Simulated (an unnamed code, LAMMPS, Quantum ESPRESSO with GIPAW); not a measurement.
# P8Ca2O22: from melt to NMR spectrum, part 2 of 3

LAMMPS, the unnamed code and Quantum ESPRESSO with GIPAW; PBE.

So far: Making the glass; DFT relaxation.

## 3. Field gradients

Nuclei with spin above ½ feel the field gradient, which sets the width and offset of their lines. It is a ground-state property, so one SCF run gives it.

This step: DFT, PBE, plane waves, PAW, scalar-relativistic, field gradients; PAW set soft_1, on the relaxed atoms.

input.yaml

```yaml
crystal:
  lattice:
    - [7.55138937, -0.00923385, 0.6055781]
    - [-0.00923385, 8.35470176, 0.34660268]
    - [0.6055781, 0.34660268, 7.44893786]
  atoms:
    - { symbol: P, position: [0.66909842, 0.84401698, 0.63173518] }
    - { symbol: P, position: [0.36884016, 0.05909064, 0.73875735] }
[... 24 atom lines left out ...]
    - { symbol: O, position: [0.33626828, 0.15560889, 0.89896499] }
    - { symbol: O, position: [0.88551018, 0.5314769, 0.50866854] }
    - { symbol: O, position: [0.95597369, 0.54080164, 0.90365017] }
    - { symbol: O, position: [0.33283813, 0.80728077, 0.38725292] }
    - { symbol: O, position: [0.62228059, 0.45972705, -0.01108647] }
    - { symbol: O, position: [0.57451146, 0.01236332, 0.6957756] }
  symmetry: { detect: false }
kpoints:
  mp_grid: { grid: [2, 2, 2] }
scf:
  occupations: { method: fixed }
hamiltonian:
  xc: pbe
  pseudopotentials: { kind: paw, frozen_core: stored, paw: { folder: soft_1 } }
output:
  forces: true
  stress: true
  efg: { quadrupole_moments_barn: { Ca: -0.0408, O: -0.02558 } }
  write_density: true
  write_potential: true
  elf: true
  volumetric_format: npy
```

The run is started by

```sh
$ dft run input.yaml --threads 4 --pin off --max-ram 14336MiB --backend cpu --events-out ev --progress --plain --runs-dir out
```

The log of the run:

```text
[... set-up, SCF cycles and energies left out ...]
--- PAW observables at the nuclei: V_zz in 10²¹ V/m², potentials from the cell's mean, atoms counted from 1 ---
  atom   1  P  V_zz =    -9.810630   η = 0.4487   by run symmetry: not_imposed
            electrostatic potential = -1487.192764 V   contact ρ = none
  atom   2  P  V_zz =    -6.561026   η = 0.8788   by run symmetry: not_imposed
            electrostatic potential = -1486.481213 V   contact ρ = none
  atom   3  P  V_zz =    -6.300089   η = 0.5328   by run symmetry: not_imposed
            electrostatic potential = -1484.994617 V   contact ρ = none
  atom   4  P  V_zz =    -5.801464   η = 0.3893   by run symmetry: not_imposed
            electrostatic potential = -1484.975829 V   contact ρ = none
  atom   5  P  V_zz =    -6.012226   η = 0.4611   by run symmetry: not_imposed
            electrostatic potential = -1485.086824 V   contact ρ = none
  atom   6  P  V_zz =    +6.334211   η = 0.8870   by run symmetry: not_imposed
            electrostatic potential = -1486.552870 V   contact ρ = none
  atom   7  P  V_zz =    -6.349051   η = 0.2007   by run symmetry: not_imposed
            electrostatic potential = -1485.182941 V   contact ρ = none
  atom   8  P  V_zz =   -11.294396   η = 0.2884   by run symmetry: not_imposed
            electrostatic potential = -1486.554461 V   contact ρ = none
  atom   9  Ca V_zz =    +4.409747   η = 0.4695   by run symmetry: not_imposed   C_q = -4.3504 MHz
            electrostatic potential = -2211.158248 V   contact ρ = none
  atom  10  Ca V_zz =    +3.281833   η = 0.8492   by run symmetry: not_imposed   C_q = -3.2377 MHz
            electrostatic potential = -2210.859459 V   contact ρ = none
  atom  11  O  V_zz =   +14.896598   η = 0.1723   by run symmetry: not_imposed   C_q = -9.2139 MHz
            electrostatic potential = -616.559720 V   contact ρ = none
  atom  12  O  V_zz =   +14.668395   η = 0.5072   by run symmetry: not_imposed   C_q = -9.0727 MHz
            electrostatic potential = -616.148980 V   contact ρ = none
  atom  13  O  V_zz =    +7.917748   η = 0.1387   by run symmetry: not_imposed   C_q = -4.8973 MHz
            electrostatic potential = -619.973678 V   contact ρ = none
  atom  14  O  V_zz =    +9.317466   η = 0.0839   by run symmetry: not_imposed   C_q = -5.7631 MHz
            electrostatic potential = -618.806659 V   contact ρ = none
  atom  15  O  V_zz =    +8.972922   η = 0.1093   by run symmetry: not_imposed   C_q = -5.5499 MHz
            electrostatic potential = -618.382407 V   contact ρ = none
  atom  16  O  V_zz =   +16.080705   η = 0.1881   by run symmetry: not_imposed   C_q = -9.9463 MHz
            electrostatic potential = -616.243257 V   contact ρ = none
  atom  17  O  V_zz =    +9.183805   η = 0.1245   by run symmetry: not_imposed   C_q = -5.6804 MHz
            electrostatic potential = -619.393684 V   contact ρ = none
  atom  18  O  V_zz =   +13.509512   η = 0.3556   by run symmetry: not_imposed   C_q = -8.3559 MHz
            electrostatic potential = -617.372502 V   contact ρ = none
  atom  19  O  V_zz =    +9.391071   η = 0.0080   by run symmetry: not_imposed   C_q = -5.8086 MHz
            electrostatic potential = -618.502354 V   contact ρ = none
  atom  20  O  V_zz =   +14.373588   η = 0.2490   by run symmetry: not_imposed   C_q = -8.8904 MHz
            electrostatic potential = -616.594327 V   contact ρ = none
  atom  21  O  V_zz =    +7.661752   η = 0.1855   by run symmetry: not_imposed   C_q = -4.7390 MHz
            electrostatic potential = -619.627866 V   contact ρ = none
  atom  22  O  V_zz =    +9.367948   η = 0.4358   by run symmetry: not_imposed   C_q = -5.7943 MHz
            electrostatic potential = -618.535510 V   contact ρ = none
  atom  23  O  V_zz =    +7.771655   η = 0.1600   by run symmetry: not_imposed   C_q = -4.8069 MHz
            electrostatic potential = -619.210445 V   contact ρ = none
  atom  24  O  V_zz =   +12.600859   η = 0.5960   by run symmetry: not_imposed   C_q = -7.7939 MHz
            electrostatic potential = -616.762552 V   contact ρ = none
  atom  25  O  V_zz =   +13.917192   η = 0.5590   by run symmetry: not_imposed   C_q = -8.6081 MHz
            electrostatic potential = -616.480457 V   contact ρ = none
  atom  26  O  V_zz =   +14.777119   η = 0.4563   by run symmetry: not_imposed   C_q = -9.1400 MHz
            electrostatic potential = -616.180272 V   contact ρ = none
  atom  27  O  V_zz =    +7.798380   η = 0.4413   by run symmetry: not_imposed   C_q = -4.8235 MHz
            electrostatic potential = -619.226526 V   contact ρ = none
  atom  28  O  V_zz =    +8.813173   η = 0.1211   by run symmetry: not_imposed   C_q = -5.4511 MHz
            electrostatic potential = -618.485403 V   contact ρ = none
  atom  29  O  V_zz =    +8.935340   η = 0.0840   by run symmetry: not_imposed   C_q = -5.5267 MHz
            electrostatic potential = -618.297960 V   contact ρ = none
  atom  30  O  V_zz =    +9.283004   η = 0.1056   by run symmetry: not_imposed   C_q = -5.7417 MHz
            electrostatic potential = -618.631314 V   contact ρ = none
  atom  31  O  V_zz =   +15.664657   η = 0.3426   by run symmetry: not_imposed   C_q = -9.6889 MHz
            electrostatic potential = -616.192059 V   contact ρ = none
  atom  32  O  V_zz =   +13.868226   η = 0.4270   by run symmetry: not_imposed   C_q = -8.5778 MHz
            electrostatic potential = -617.443778 V   contact ρ = none
--- Band table (eV; the first three rows and the last of 8) ---
[...]
```

Elapsed: 17 s, on 4 threads of Arm Neoverse V2, shared host; peak memory 1.5 GiB.

The largest coupling is 9.9 MHz, on O16 (bridging P-O-P).

Electrostatic potential energy in the ab plane at fractional z = 0.632, with atoms of P and Ca and O within 0.2 Å of it. With pseudopotentials it is smooth inside the atoms' cores, unlike the true potential.

Ten even steps from '_' (-44 eV) to '@' (10 eV), each cell a mean:
```
@@@@@@@@@@@@%%%%%%%%%%##++++##%%@@@@@@@@@@
@@@@@@@@@@@@@@@@@@@@@@%%**--::==##++==**@@
@@@@@@@@@@@@@@@@@@@@@@##--______--....--%%
%%%%##%%%%@@@@@@@@@@@@##::______--::..--%%
##++==++##%%@@@@@@@@@@%%==..__..****++**%%
++..____==%%@@@@@@@@@@**++++++**%%@@@@@@%%
==______::##%%@@@@@@@@++==##%%@@@@@@@@@@%%
++______==##@@@@@@@@@@%%##@@@@@@@@@@@@@@%%
##++--==##%%@@@@@@@@@@@@@@@@@@@@@@@@@@@@%%
%%%%####%%@@@@@@@@@@@@@@@@@@@@@@@@@@@@@@@@
@@@@@@@@%%##%%@@@@@@@@@@@@@@@@@@@@@@@@@@@@
@@@@@@@@++::==%%@@@@@@@@@@@@%%%%%%%%%%@@@@
@@@@@@@@++::--##%%%%%%**++####++==++##%%@@
@@@@@@@@%%****######**::..--**::__..++%%@@
@@@@@@@@@@%%%%##**##**::..--++::__..++%%@@
@@@@@@@@@@@@%%##**##%%**++####==::--**%%@@
@@@@@@@@@@@@%%%%##%%%%@@@@@@%%##**##%%%%@@
@@@@@@@@@@@@%%%%%%%%@@@@@@@@@@%%%%%%@@@@@@
@@@@@@@@@@@@##++##%%%%@@@@@@@@@@@@@@@@@@@@
@@@@@@@@@@%%**==**##%%@@@@@@@@@@@@@@@@@@@@
@@@@@@@@@@%%##++++**%%%%%%@@@@@@@@@@@@@@@@
@@@@@@@@@@%%##++==**##**==**@@@@@@@@@@@@@@
@@@@@@@@@@@@%%##**##%%==::==%%@@@@@@@@@@@@
```
Columns run along a (7.6 Å; values clipped at the 3rd and 97th percentile), rows up along b (8.4 Å). Atoms in or near the plane, at fractional coordinates: P at (0.67, 0.84), Ca at (0.11, 0.70), O at (0.86, 0.86).

ELF in the ab plane at fractional z = 0.632, with atoms of P and Ca and O within 0.2 Å of it. It is the smooth field of the valence electrons, not physical close to the nuclei.

Values, 12 rows by 16 columns, each cell a mean:
```
0.20 0.02 0.27 0.57 0.61 0.48 0.22 0.23 0.53 0.74 0.69 0.32 0.50 0.73 0.80 0.69
0.24 0.06 0.10 0.30 0.46 0.31 0.07 0.06 0.28 0.37 0.11 0.19 0.76 0.60 0.67 0.80
0.37 0.75 0.74 0.39 0.06 0.02 0.06 0.39 0.68 0.74 0.51 0.31 0.58 0.70 0.74 0.41
0.76 0.82 0.82 0.76 0.17 0.01 0.14 0.62 0.82 0.80 0.73 0.39 0.14 0.15 0.14 0.11
0.35 0.64 0.58 0.30 0.17 0.14 0.04 0.23 0.52 0.56 0.38 0.09 0.10 0.28 0.29 0.10
0.05 0.05 0.33 0.68 0.80 0.68 0.22 0.03 0.12 0.16 0.08 0.09 0.40 0.63 0.62 0.37
0.03 0.13 0.69 0.84 0.79 0.75 0.34 0.25 0.75 0.82 0.63 0.32 0.37 0.47 0.38 0.20
0.02 0.05 0.38 0.57 0.59 0.56 0.33 0.49 0.79 0.75 0.76 0.45 0.33 0.54 0.39 0.14
0.02 0.00 0.02 0.08 0.21 0.37 0.33 0.22 0.47 0.62 0.44 0.21 0.30 0.38 0.27 0.11
0.00 0.00 0.06 0.34 0.64 0.72 0.63 0.26 0.05 0.05 0.04 0.03 0.04 0.05 0.04 0.02
0.00 0.00 0.03 0.19 0.50 0.74 0.71 0.33 0.35 0.62 0.58 0.18 0.01 0.01 0.01 0.00
0.02 0.01 0.08 0.16 0.23 0.34 0.33 0.46 0.75 0.82 0.80 0.37 0.06 0.17 0.25 0.17
```
Columns run along a (7.6 Å), rows up along b (8.4 Å). Atoms in or near the plane, at fractional coordinates: P at (0.67, 0.84), Ca at (0.11, 0.70), O at (0.86, 0.86).

## 4. The SCF step for GIPAW

The magnetic response is built on the occupied wave functions of its own program, converged tightly since errors pass straight into the currents.

A patched development version of Quantum ESPRESSO. The PAW files were made with ld1.x from the pslibrary 1.0.0 recipes, with GIPAW reconstruction switched on.

scf.in

```
&control
  calculation = 'scf'
  prefix = 'x'
  outdir = './tmp/'
  pseudo_dir = './'
/
&system
  ibrav = 0
  nat = 32
  ntyp = 3
  ecutwfc = 50
  ecutrho = 330
  nbnd = 96
  nosym = .true.
/
&electrons
  conv_thr = 1.0d-09
  mixing_beta = 0.7
  electron_maxstep = 100
/
ATOMIC_SPECIES
  P 30.974 P.pbe-n-kjpaw_psl.1.0.0-gipaw.UPF
  Ca 40.078 Ca.pbe-spn-kjpaw_psl.1.0.0-gipaw.UPF
  O 15.999 O.pbe-n-kjpaw_psl.1.0.0-gipaw.UPF
CELL_PARAMETERS angstrom
  7.55138937 -0.00923385 0.60557810
  -0.00923385 8.35470176 0.34660268
  0.60557810 0.34660268 7.44893786
ATOMIC_POSITIONS crystal
  P 0.66909842 0.84401698 0.63173518
  P 0.36884016 0.05909064 0.73875735
  P 0.40147233 0.35663274 0.50774482
  P 0.82687590 0.40552998 0.94117273
  P 0.79228508 0.37672979 0.56481083
  P 0.52549569 0.82710994 0.29089264
  P 0.48977597 0.53095174 0.14827259
  P 0.98293362 0.22253634 0.24747756
  Ca 0.10967696 0.70336788 0.63548518
  Ca 0.23733760 0.90485411 0.09276138
  O 0.84464238 0.27146974 0.09589348
  O 0.81749705 0.30435312 0.76783457
  O 0.55386526 0.70409149 0.70824294
  O 1.01219469 1.04688731 0.23464395
  O 0.26167208 0.46679047 0.57776345
  O 0.57876778 0.38290926 0.59165122
  O 0.86203174 0.86060884 0.64979852
  O 0.66488256 0.87951561 0.40933714
  O 0.33284715 0.60827105 1.08738513
  O 0.83492090 0.23430355 0.44065717
  O 0.12275510 0.34511128 0.23694882
  O 0.24319792 0.91534356 0.75765158
  O 0.54062563 -0.07190235 0.11399962
  O 0.60429065 0.64384691 0.24741879
  O 0.35204270 0.17196135 0.54647439
  O 0.46504331 0.37244911 0.29209719
  O 0.33626828 0.15560889 0.89896499
  O 0.88551018 0.53147690 0.50866854
  O 0.95597369 0.54080164 0.90365017
  O 0.33283813 0.80728077 0.38725292
  O 0.62228059 0.45972705 -0.01108647
  O 0.57451146 0.01236332 0.69577560
K_POINTS automatic
  2 2 2 1 1 1
```

The run is started by

```sh
$ mpirun -np 4 pw.x -nk 2 -in scf.in > scf.out
```

The log of the run:

```text
bravais-lattice index     =            0
     lattice parameter (alat)  =      14.3159  a.u.
     unit-cell volume          =    3144.5551 (a.u.)^3
     number of atoms/cell      =           32
     number of atomic types    =            3
     number of electrons       =       192.00
     number of Kohn-Sham states=           96
     kinetic-energy cutoff     =      50.0000  Ry
     charge density cutoff     =     330.0000  Ry
     scf convergence threshold =      1.0E-09
     mixing beta               =       0.7000
     number of iterations used =            8  plain     mixing
     Exchange-correlation= SLA-PW-PBX-PBC
                           (   1   4   3   4   0   0   0)
[...]
P                 5.00    30.97400     P ( 1.00)
     Ca               10.00    40.07800     Ca( 1.00)
     O                 6.00    15.99900     O ( 1.00)

     No symmetry found
[...]
number of k points=     4
[...]
Dense  grid:   318419 G-vectors     FFT dimensions: (  90,  96,  81)

     Smooth grid:   150149 G-vectors     FFT dimensions: (  72,  72,  64)

     Check: negative core charge=   -0.000004

     Initial potential from superposition of free atoms

     starting charge     191.9890, renormalised to     192.0000
     Starting wfcs are  136 randomized atomic wfcs

     Self-consistent Calculation

     iteration #  1     ecut=    50.00 Ry     beta= 0.70
     Davidson diagonalization with overlap
     ethr =  1.00E-02,  avg # of iterations =  2.0

     total energy              =   -1620.92092706 Ry
     estimated scf accuracy    <      11.79633104 Ry

     iteration #  2     ecut=    50.00 Ry     beta= 0.70
     Davidson diagonalization with overlap
     ethr =  6.14E-03,  avg # of iterations =  8.2

     total energy              =   -1627.26573352 Ry
     estimated scf accuracy    <      12.39772067 Ry

     iteration #  3     ecut=    50.00 Ry     beta= 0.70
     Davidson diagonalization with overlap
     ethr =  6.14E-03,  avg # of iterations =  2.0

     total energy              =   -1626.62534386 Ry
     estimated scf accuracy    <       3.64004454 Ry

     iteration #  4     ecut=    50.00 Ry     beta= 0.70
     Davidson diagonalization with overlap
     ethr =  1.90E-03,  avg # of iterations =  7.5

     total energy              =   -1629.83933159 Ry
     estimated scf accuracy    <       2.19624048 Ry

     iteration #  5     ecut=    50.00 Ry     beta= 0.70
     Davidson diagonalization with overlap
     ethr =  1.14E-03,  avg # of iterations =  1.2

     total energy              =   -1629.25562593 Ry
     estimated scf accuracy    <       1.09762550 Ry

     iteration #  6     ecut=    50.00 Ry     beta= 0.70
     Davidson diagonalization with overlap
     ethr =  5.72E-04,  avg # of iterations =  7.0

     total energy              =   -1629.78435804 Ry
     estimated scf accuracy    <       1.11699912 Ry

[...]
total energy              =   -1629.89775146 Ry
[...]
iteration # 37     ecut=    50.00 Ry     beta= 0.70
     Davidson diagonalization with overlap
     ethr =  4.19E-12,  avg # of iterations =  1.0

     total energy              =   -1629.89775146 Ry
     estimated scf accuracy    <          8.6E-09 Ry

     iteration # 38     ecut=    50.00 Ry     beta= 0.70
     Davidson diagonalization with overlap
     ethr =  4.19E-12,  avg # of iterations =  2.0

     total energy              =   -1629.89775146 Ry
     estimated scf accuracy    <          3.0E-09 Ry

     iteration # 39     ecut=    50.00 Ry     beta= 0.70
     Davidson diagonalization with overlap
     ethr =  1.56E-12,  avg # of iterations =  4.8

     End of self-consistent calculation
     [one-electron energies left out]

!    total energy              =   -1629.89775146 Ry
     total all-electron energy =    -11508.378841 Ry
     estimated scf accuracy    <          3.2E-10 Ry

     The total energy is the sum of the following terms:
     one-electron contribution =    -587.27150061 Ry
     hartree contribution      =     388.49421781 Ry
     xc contribution           =    -226.46265419 Ry
     ewald contribution        =    -538.09871643 Ry
     one-center paw contrib.   =    -666.55909804 Ry

     convergence has been achieved in  39 iterations
[...]
JOB DONE.
```

[end of part 2 of 3]

[Banner, clock, file and message-heading lines were taken out of the pw.x and gipaw.x logs.]

[Logs are printed without paths, hosts, clocks, repeated set-up lines and the standing remarks that a program may print on its own settings, such as how far it seeks lower states.]

[Hosts, paths, dates, database ids (printed as entryN), source tags and the programs' standing remarks are cut or masked in the printed files.]

[Where a shifted k mesh is named, it is that of the shielding runs; field gradients and relaxations by the unnamed code can have run on the unshifted mesh.]

[This study's Quantum ESPRESSO runs used a patched development version (8.0dev).]
